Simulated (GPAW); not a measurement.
## 1T-SrBr2 monolayer: work function by functional and basis

How far do functional and basis move the work function of 1T-SrBr2 monolayer? Where a layer proves gapped, the work function hangs on where the smearing puts the Fermi level, and the band edges take its place.

Main program and level: GPAW 26.7.0; GPAW, PAW setups; layer in a repeated cell with vacuum, relaxation of atoms and in-plane cell, in the first sound run; inputs show where later runs differ.

## (1) Starting point

The cell holds 3 atoms: 2 Br and 1 Sr. Its edges and angles: a = 4.258 Å, b = 4.258 Å, c = 19.686 Å, α = 90.0°, β = 90.0°, γ = 120.0°. Vacuum lies along c.

## (2) Relaxing the atoms

Forces are removed first; all later runs use this geometry.

run.py reads:

```python
import json
import numpy as np
from ase import Atoms
from ase.filters import FrechetCellFilter
from ase.optimize import BFGS
from gpaw import GPAW, PW

slab = Atoms(
    ['Br', 'Sr', 'Br'],
    positions=[
        [2.12913, 1.22926, 8.00000],
        [0.00000, 0.00000, 9.84282],
        [-0.00000, 2.45851, 11.68564]],
    cell=[[4.25826, 0.0, 0.0], [-2.12913, 3.68777, 0.0], [0.0, 0.0, 19.6856]],
    pbc=[True, True, True])

slab.calc = GPAW(mode=PW(600), xc='PBE', kpts={'size': (9, 9, 1), 'gamma': True},
                 occupations={'name': 'fermi-dirac', 'width': 0.05}, nbands='160%',
                 convergence={'density': 1e-05}, maxiter=200,
                 symmetry={'tolerance': 1e-3}, txt='slab.txt')
result = {}
# The in-plane cell is free; stress needs a cell that repeats along all three vectors
path = []
opt = BFGS(FrechetCellFilter(slab, mask=[1, 1, 0, 0, 0, 1]), maxstep=0.2)
opt.attach(lambda: path.append((slab.get_potential_energy(), slab.positions.tolist(), slab.get_forces().tolist())))
result['relaxed'] = bool(opt.run(fmax=0.02, steps=45))
result['path'] = path
result['cell'] = slab.cell.tolist()
print('in-plane lattice', slab.cell.cellpar().round(4)[[0, 1, 5]])
energy = slab.get_potential_energy()
fermi = slab.calc.get_fermi_level()
v = slab.calc.get_electrostatic_potential().mean((0, 1)) - fermi
n = slab.calc.get_pseudo_density().mean((0, 1))
L = slab.cell[2, 2]
z = np.arange(len(v)) * L / len(v)
low, high = slab.positions[:, 2].min(), slab.positions[:, 2].max()
below, above = np.interp([low - 5.8, high + 5.8], z, v)
slopes = [np.interp(x, z, np.gradient(v, z)) for x in (low - 5.8, high + 5.8)]
eps = np.array([[slab.calc.get_eigenvalues(k, s) for k in range(len(slab.calc.get_ibz_k_points()))]
                for s in range(slab.calc.get_number_of_spins())]) - fermi
top, bottom = eps[eps < 0].max(), eps[eps > 0].min()
dipole = slab.get_dipole_moment()[2]
print(f'energy {energy:.4f} eV, Fermi level {fermi:.4f} eV, dipole {dipole:.5f} e A')
print(f'potential 5.8 A off the faces, from the Fermi level: lower {below:.4f} eV, upper {above:.4f} eV')
print(f'slope of the potential there: lower {slopes[0]:.5f}, upper {slopes[1]:.5f} eV/A')
print(f'nearest levels on the mesh: {top:.4f} and {bottom:.4f} eV')
print('magnetic moment', round(slab.get_magnetic_moment(), 3))
result.update(energy=energy, fermi=fermi, dipole=dipole, below=below, above=above, slopes=slopes, edges=[top, bottom],
              z=z.tolist(), v=v.tolist(), n=n.tolist(), positions=slab.positions.tolist(),
              forces=slab.get_forces(apply_constraint=False).tolist(), moments=slab.get_magnetic_moments().tolist())
json.dump(result, open('result.json', 'w'))
```

Run with:

```console
> OMP_NUM_THREADS=1 OPENBLAS_NUM_THREADS=1 python run.py
```

Log:

```text
Step          Energy          fmax
BFGS:    0      -11.123189        0.442444
BFGS:    1      -11.132154        0.424343
BFGS:    2      -11.289326        0.259830
BFGS:    3      -11.295350        0.236606
BFGS:    4      -11.300054        0.200871
BFGS:    5      -11.308155        0.167543
BFGS:    6      -11.313069        0.076774
BFGS:    7      -11.314154        0.014213
in-plane lattice [  4.6207   4.6207 120.    ]
energy -11.3142 eV, Fermi level -2.5088 eV, dipole 0.00045 e A
potential 5.8 A off the faces, from the Fermi level: lower 4.9063 eV, upper 4.9051 eV
slope of the potential there: lower 0.00024, upper 0.00023 eV/A
nearest levels on the mesh: -2.5854 and 2.4186 eV
magnetic moment 0.0
```

Run time: 6.3 min. Hardware: 1 thread of Arm Neoverse V1, shared host; peak memory 0.43 GiB.

Numbers from this step:

* dipole along the normal: 4.47e-4 e·Å
* levels nearest the Fermi level on the mesh: -2.585, 2.419 eV from the Fermi level

Electrostatic potential energy of an electron (without an applied field's), less the Fermi level, planar mean against z:

```tsv
z (Å)	electrostatic potential energy of an electron (without an applied field's), less the Fermi level, planar mean (eV)
0.0	4.91
0.5	4.91
1.0	4.91
1.5	4.91
2.0	4.91
2.5	4.91
3.0	4.91
3.5	4.91
4.0	4.91
4.5	4.91
5.0	4.91
5.5	4.90
6.0	4.88
6.5	4.79
7.0	4.33
7.5	2.21
8.0	-4.69
8.5	-6.88
9.0	-2.84
9.5	-6.89
10.0	-9.02
10.5	-3.43
11.0	-4.83
11.5	-7.22
12.0	0.275
12.5	3.88
13.0	4.69
13.5	4.86
14.0	4.89
14.5	4.90
15.0	4.90
15.5	4.90
16.0	4.90
16.5	4.90
17.0	4.91
17.5	4.91
18.0	4.91
18.5	4.91
19.0	4.91
19.5	4.91
```

The pseudo valence density, planar mean by z:

z (Å), pseudo valence density, planar mean (e/Å³) and a bar:
```
      4.5      0.000 
      5.0      0.000 
      5.5      0.000 
      6.0      0.001 
      6.5      0.006 
      7.0      0.031 ##
      7.5      0.128 #########
      8.0      0.223 ################
      8.5      0.237 #################
      9.0      0.245 ##################
      9.5      0.340 #########################
     10.0      0.407 ##############################
     10.5      0.256 ###################
     11.0      0.251 ##################
     11.5      0.218 ################
     12.0      0.181 #############
     12.5      0.055 ####
     13.0      0.012 #
     13.5      0.002 
     14.0      0.001 
     14.5      0.000 
     15.0      0.000
```

The relaxation lowered the energy of the cell by 0.191 eV (energies extrapolated to zero smearing; the optimiser's log prints free energies). The largest force left on a free atom is 0.0057 eV/Å.

## (3) Plane waves, PBE

The work function is the vacuum plateau of the electrostatic potential less the Fermi level; a dipole layer lets the two faces have plateaus of their own.

This step: GPAW, PAW setups; slab in vacuum (GPAW 26.7.0).

The cell differs from the one that the last finished run ended in (c 19.686 → 19.115 Å).

Edit run.py of step 2 so:

```diff
@@ -3,4 +3,2 @@
 from ase import Atoms
-from ase.filters import FrechetCellFilter
-from ase.optimize import BFGS
 from gpaw import GPAW, PW
@@ -10,21 +8,14 @@
     positions=[
-        [2.12913, 1.22926, 8.00000],
-        [0.00000, 0.00000, 9.84282],
-        [-0.00000, 2.45851, 11.68564]],
-    cell=[[4.25826, 0.0, 0.0], [-2.12913, 3.68777, 0.0], [0.0, 0.0, 19.6856]],
-    pbc=[True, True, True])
+        [2.31036, 1.33389, 8.00000],
+        [0.00000, 0.00000, 9.55736],
+        [-0.00000, 2.66777, 11.11472]],
+    cell=[[4.62072, -0.0, 0.0], [-2.31036, 4.00167, 0.0], [0.0, 0.0, 19.1147]],
+    pbc=[True, True, False])
 
-slab.calc = GPAW(mode=PW(600), xc='PBE', kpts={'size': (9, 9, 1), 'gamma': True},
+slab.calc = GPAW(mode=PW(400), xc='PBE', kpts={'size': (9, 9, 1), 'gamma': True},
                  occupations={'name': 'fermi-dirac', 'width': 0.05}, nbands='160%',
                  convergence={'density': 1e-05}, maxiter=200,
+                 poissonsolver={'dipolelayer': 'xy'},
                  symmetry={'tolerance': 1e-3}, txt='slab.txt')
 result = {}
-# The in-plane cell is free; stress needs a cell that repeats along all three vectors
-path = []
-opt = BFGS(FrechetCellFilter(slab, mask=[1, 1, 0, 0, 0, 1]), maxstep=0.2)
-opt.attach(lambda: path.append((slab.get_potential_energy(), slab.positions.tolist(), slab.get_forces().tolist())))
-result['relaxed'] = bool(opt.run(fmax=0.02, steps=45))
-result['path'] = path
-result['cell'] = slab.cell.tolist()
-print('in-plane lattice', slab.cell.cellpar().round(4)[[0, 1, 5]])
 energy = slab.get_potential_energy()
```

Log:

```text
energy -11.2914 eV, Fermi level -2.6235 eV, dipole 0.00021 e A
potential 5.8 A off the faces, from the Fermi level: lower 5.0932 eV, upper 5.0908 eV
slope of the potential there: lower 0.00001, upper -0.00001 eV/A
nearest levels on the mesh: -2.3991 and 2.6058 eV
magnetic moment 0.0
```

It took 31 s on 1 thread; peak memory 0.24 GiB.

Numbers from this step:

* dipole along the normal: 2.11e-4 e·Å
* levels nearest the Fermi level on the mesh: -2.399, 2.606 eV from the Fermi level
* upper work function: 5.091 eV
* lower work function: 5.093 eV
* upper ionisation energy: 7.490 eV

Electrostatic potential energy of an electron (without an applied field's), less the Fermi level, planar mean against z:

```tsv
z (Å)	electrostatic potential energy of an electron (without an applied field's), less the Fermi level, planar mean (eV)
0	5.09
1	5.09
2	5.09
3	5.09
4	5.09
5	5.09
6	5.03
7	3.70
8	-7.57
9	-4.09
10	-5.40
11	-7.41
12	3.11
13	5.00
14	5.09
15	5.09
16	5.09
17	5.09
18	5.09
19	5.09
```

Table of pseudo valence density, planar mean by z:

z (Å), pseudo valence density, planar mean (e/Å³) and a bar from the least value:
```
     0.00      0.000 
     0.64      0.000 
     1.27      0.000 
     1.91      0.000 
     2.55      0.000 
     3.19      0.000 
     3.82      0.000 
     4.46      0.000 
     5.31      0.000 
     5.95      0.003 
     6.58      0.021 ##
     7.22      0.129 ##########
     7.86      0.219 #################
     8.50      0.253 ###################
     9.13      0.309 ########################
     9.77      0.391 ##############################
    10.41      0.244 ###################
    11.04      0.220 #################
    11.68      0.191 ###############
    12.32      0.040 ###
    12.96      0.005 
    13.59      0.001 
    14.44      0.000 
    15.08      0.000 
    15.72      0.000 
    16.35      0.000 
    16.99      0.000 
    17.63      0.000 
    18.27      0.000 
    18.90      0.000
```

The layer is gapped, so the Fermi level lies somewhere inside the gap, set by smearing and numerics, and these work functions are no property of the material; the band edges below the vacuum level are. The potential is flat to 6.4e-6 eV/Å where it is read, so the vacuum is wide enough.

## (4) Self-consistent run: xc = "LDA"

The same geometry under LDA, to see how far the functional moves the levels against the vacuum.

Edit run.py of step 3 so:

```diff
@@ -14,3 +14,3 @@
 
-slab.calc = GPAW(mode=PW(400), xc='PBE', kpts={'size': (9, 9, 1), 'gamma': True},
+slab.calc = GPAW(mode=PW(400), xc='LDA', kpts={'size': (9, 9, 1), 'gamma': True},
                  occupations={'name': 'fermi-dirac', 'width': 0.05}, nbands='160%',
```

Log:

```text
energy -12.2953 eV, Fermi level -2.8955 eV, dipole 0.00021 e A
potential 5.8 A off the faces, from the Fermi level: lower 5.3460 eV, upper 5.3437 eV
slope of the potential there: lower 0.00001, upper -0.00001 eV/A
nearest levels on the mesh: -2.3382 and 2.3694 eV
magnetic moment 0.0
```

Run time: 30 s. Hardware: 1 thread; peak memory 0.22 GiB.

Numbers from this step:

| Property | Result |
| --- | --- |
| dipole along the normal | 2.10e-4 e·Å |
| levels nearest the Fermi level on the mesh | -2.338, 2.369 eV from the Fermi level |
| upper work function | 5.344 eV |
| lower work function | 5.346 eV |
| upper ionisation energy | 7.682 eV |

Electrostatic potential energy of an electron (without an applied field's), less the Fermi level, planar mean against z:

z (Å), electrostatic potential energy of an electron (without an applied field's), less the Fermi level, planar mean (eV) and a bar from the least value:
```
      0.0       5.34 ##############################
      0.5       5.35 ##############################
      1.0       5.35 ##############################
      1.5       5.35 ##############################
      2.0       5.35 ##############################
      2.5       5.35 ##############################
      3.0       5.35 ##############################
      3.5       5.35 ##############################
      4.0       5.35 ##############################
      4.5       5.35 ##############################
      5.0       5.34 ##############################
      5.5       5.33 ##############################
      6.0       5.29 ##############################
      6.5       5.06 #############################
      7.0       3.96 ###########################
      7.5      -0.66 #################
      8.0      -7.24 ####
      8.5      -3.31 ############
      9.0      -3.74 ###########
      9.5      -9.03 
     10.0      -5.05 ########
     10.5      -2.56 #############
     11.0      -7.08 ####
     11.5      -2.52 ##############
     12.0       3.37 ##########################
     12.5       4.93 #############################
     13.0       5.26 ##############################
     13.5       5.33 ##############################
     14.0       5.34 ##############################
     14.5       5.34 ##############################
     15.0       5.34 ##############################
     15.5       5.34 ##############################
     16.0       5.34 ##############################
     16.5       5.34 ##############################
     17.0       5.34 ##############################
     17.5       5.34 ##############################
     18.0       5.34 ##############################
     18.5       5.34 ##############################
     19.0       5.34 ##############################
```

Table of pseudo valence density, planar mean by z:

```tsv
z (Å)	pseudo valence density, planar mean (e/Å³)
0.00	0
0.42	0
1.06	0
1.49	0
2.12	0
2.55	0
2.97	6.0e-7
3.61	1.3e-6
4.04	5.9e-6
4.67	4.8e-5
5.10	1.8e-4
5.52	7.1e-4
6.16	0.00541
6.58	0.0206
7.22	0.128
7.65	0.225
8.07	0.221
8.71	0.243
9.13	0.309
9.77	0.392
10.19	0.255
10.83	0.246
11.26	0.220
11.68	0.190
12.32	0.0395
12.74	0.0106
13.38	0.00140
13.81	3.6e-4
14.23	9.3e-5
14.87	1.3e-5
15.29	3.6e-6
15.93	0
16.35	0
16.78	0
17.42	0
17.84	0
18.48	0
18.90	0
```

Force by atom:

```tsv
atom	x (eV/Å)	y (eV/Å)	z (eV/Å)	size
Br1	0.000	0.000	0.353	0.353
Sr2	0.000	0.000	0.000	0.000
Br3	0.000	0.000	-0.353	0.353
```

The highest filled level lies 2.34 eV under the Fermi level, so the ionisation energy from the upper face is 5.344 + 2.34 = 7.682 eV, against 7.490 eV in the base run.

## (5) Self-consistent run: xc = "RPBE"

The same geometry under RPBE, to see how far the functional moves the levels against the vacuum.

Edit run.py of step 4 so:

```diff
@@ -14,3 +14,3 @@
 
-slab.calc = GPAW(mode=PW(400), xc='LDA', kpts={'size': (9, 9, 1), 'gamma': True},
+slab.calc = GPAW(mode=PW(400), xc='RPBE', kpts={'size': (9, 9, 1), 'gamma': True},
                  occupations={'name': 'fermi-dirac', 'width': 0.05}, nbands='160%',
```

Log:

```text
energy -10.7528 eV, Fermi level -2.5057 eV, dipole 0.00021 e A
potential 5.8 A off the faces, from the Fermi level: lower 4.9881 eV, upper 4.9858 eV
slope of the potential there: lower 0.00001, upper -0.00001 eV/A
nearest levels on the mesh: -2.4430 and 2.7453 eV
magnetic moment 0.0
```

Elapsed: 33 s, on 1 thread; peak memory 0.24 GiB.

This step gave:

```
dipole along the normal                    : 2.11e-4 e·Å
levels nearest the Fermi level on the mesh : -2.443, 2.745 eV from the Fermi level
upper work function                        : 4.986 eV
lower work function                        : 4.988 eV
upper ionisation energy                    : 7.429 eV
```

Table of electrostatic potential energy of an electron (without an applied field's), less the Fermi level, planar mean by z:

```tsv
z (Å)	electrostatic potential energy of an electron (without an applied field's), less the Fermi level, planar mean (eV)
0.0	4.99
0.5	4.99
1.0	4.99
1.5	4.99
2.0	4.99
2.5	4.99
3.0	4.99
3.5	4.99
4.0	4.99
4.5	4.99
5.0	4.99
5.5	4.97
6.0	4.92
6.5	4.69
7.0	3.58
7.5	-1.07
8.0	-7.71
8.5	-3.81
9.0	-4.26
9.5	-9.58
10.0	-5.58
10.5	-3.06
11.0	-7.56
11.5	-2.94
12.0	3.00
12.5	4.56
13.0	4.89
13.5	4.97
14.0	4.98
14.5	4.98
15.0	4.99
15.5	4.99
16.0	4.99
16.5	4.99
17.0	4.99
17.5	4.99
18.0	4.99
18.5	4.99
19.0	4.99
```

The highest filled level lies 2.44 eV under the Fermi level, so the ionisation energy from the upper face is 4.986 + 2.44 = 7.429 eV, against 7.490 eV in the base run.

## (6) Self-consistent run: xc = "vdW-DF2"

The same geometry under vdW-DF2, to see how far the functional moves the levels against the vacuum (the van der Waals functionals take revPBE setups).

Edit run.py of step 5 so:

```diff
@@ -14,3 +14,3 @@
 
-slab.calc = GPAW(mode=PW(400), xc='RPBE', kpts={'size': (9, 9, 1), 'gamma': True},
+slab.calc = GPAW(mode=PW(400), xc='vdW-DF2', kpts={'size': (9, 9, 1), 'gamma': True},
                  occupations={'name': 'fermi-dirac', 'width': 0.05}, nbands='160%',
```

Log:

```text
energy -222.7229 eV, Fermi level -2.6584 eV, dipole 0.00021 e A
potential 5.8 A off the faces, from the Fermi level: lower 5.1967 eV, upper 5.1943 eV
slope of the potential there: lower 0.00000, upper -0.00000 eV/A
nearest levels on the mesh: -2.6062 and 2.0465 eV
magnetic moment 0.0
```

Elapsed: 44 s, on 1 thread; peak memory 0.5 GiB.

This step gave:

- levels nearest the Fermi level on the mesh: -2.606, 2.046 eV from the Fermi level
- upper work function: 5.194 eV
- lower work function: 5.197 eV
- upper ionisation energy: 7.800 eV

Electrostatic potential energy of an electron (without an applied field's), less the Fermi level, planar mean against z:

z (Å), electrostatic potential energy of an electron (without an applied field's), less the Fermi level, planar mean (eV) and a bar from the least value:
```
        0       5.20 ##############################
        1       5.20 ##############################
        2       5.20 ##############################
        3       5.20 ##############################
        4       5.20 ##############################
        5       5.19 ##############################
        6       5.12 ##############################
        7       3.71 ###########################
        8      -7.67 
        9      -4.32 ########
       10      -5.64 #####
       11      -7.52 
       12       3.11 #########################
       13       5.09 ##############################
       14       5.19 ##############################
       15       5.19 ##############################
       16       5.19 ##############################
       17       5.19 ##############################
       18       5.19 ##############################
       19       5.20 ##############################
```

The highest filled level lies 2.61 eV under the Fermi level, so the ionisation energy from the upper face is 5.194 + 2.61 = 7.800 eV, against 7.490 eV in the base run.

## (7) OptPBE vdW: xc = "optPBE-vdW"

The same geometry under optPBE-vdW, to see how far the functional moves the levels against the vacuum (the van der Waals functionals take revPBE setups).

Edit run.py of step 6 so:

```diff
@@ -14,3 +14,3 @@
 
-slab.calc = GPAW(mode=PW(400), xc='vdW-DF2', kpts={'size': (9, 9, 1), 'gamma': True},
+slab.calc = GPAW(mode=PW(400), xc='optPBE-vdW', kpts={'size': (9, 9, 1), 'gamma': True},
                  occupations={'name': 'fermi-dirac', 'width': 0.05}, nbands='160%',
```

Log:

```text
energy -48.1002 eV, Fermi level -2.6515 eV, dipole 0.00021 e A
potential 5.8 A off the faces, from the Fermi level: lower 5.1594 eV, upper 5.1571 eV
slope of the potential there: lower 0.00001, upper -0.00001 eV/A
nearest levels on the mesh: -2.5248 and 2.3945 eV
magnetic moment 0.0
```

The job ended after 44 s (1 thread; peak memory 0.5 GiB).

Numbers from this step:

```
levels nearest the Fermi level on the mesh : -2.525, 2.394 eV from the Fermi level
upper work function                        : 5.157 eV
lower work function                        : 5.159 eV
upper ionisation energy                    : 7.682 eV
```

The highest filled level lies 2.52 eV under the Fermi level, so the ionisation energy from the upper face is 5.157 + 2.52 = 7.682 eV, against 7.490 eV in the base run.

## (8) Self-consistent run: xc = "revPBE"

The same geometry under revPBE, to see how far the functional moves the levels against the vacuum.

Edit run.py of step 7 so:

```diff
@@ -14,3 +14,3 @@
 
-slab.calc = GPAW(mode=PW(400), xc='optPBE-vdW', kpts={'size': (9, 9, 1), 'gamma': True},
+slab.calc = GPAW(mode=PW(400), xc='revPBE', kpts={'size': (9, 9, 1), 'gamma': True},
                  occupations={'name': 'fermi-dirac', 'width': 0.05}, nbands='160%',
```

Log:

```text
energy -10.7770 eV, Fermi level -2.5242 eV, dipole 0.00021 e A
potential 5.8 A off the faces, from the Fermi level: lower 4.9968 eV, upper 4.9945 eV
slope of the potential there: lower 0.00001, upper -0.00001 eV/A
nearest levels on the mesh: -2.4229 and 2.7766 eV
magnetic moment 0.0
```

Wall time 32 s (1 thread); peak memory 0.24 GiB.

This step gave:

| Item | Value |
| --- | --- |
| levels nearest the Fermi level on the mesh | -2.423, 2.777 eV from the Fermi level |
| upper work function | 4.994 eV |
| lower work function | 4.997 eV |
| upper ionisation energy | 7.417 eV |

The highest filled level lies 2.42 eV under the Fermi level, so the ionisation energy from the upper face is 4.994 + 2.42 = 7.417 eV, against 7.490 eV in the base run.

(Continued in part 2 of 2.)

[Logs are printed without paths, hosts, clocks, repeated set-up lines and the standing remarks that a program may print on its own settings, such as how far it seeks lower states.]

[Hosts, paths, dates, database ids (printed as entryN), source tags and the programs' standing remarks are cut or masked in the printed files.]
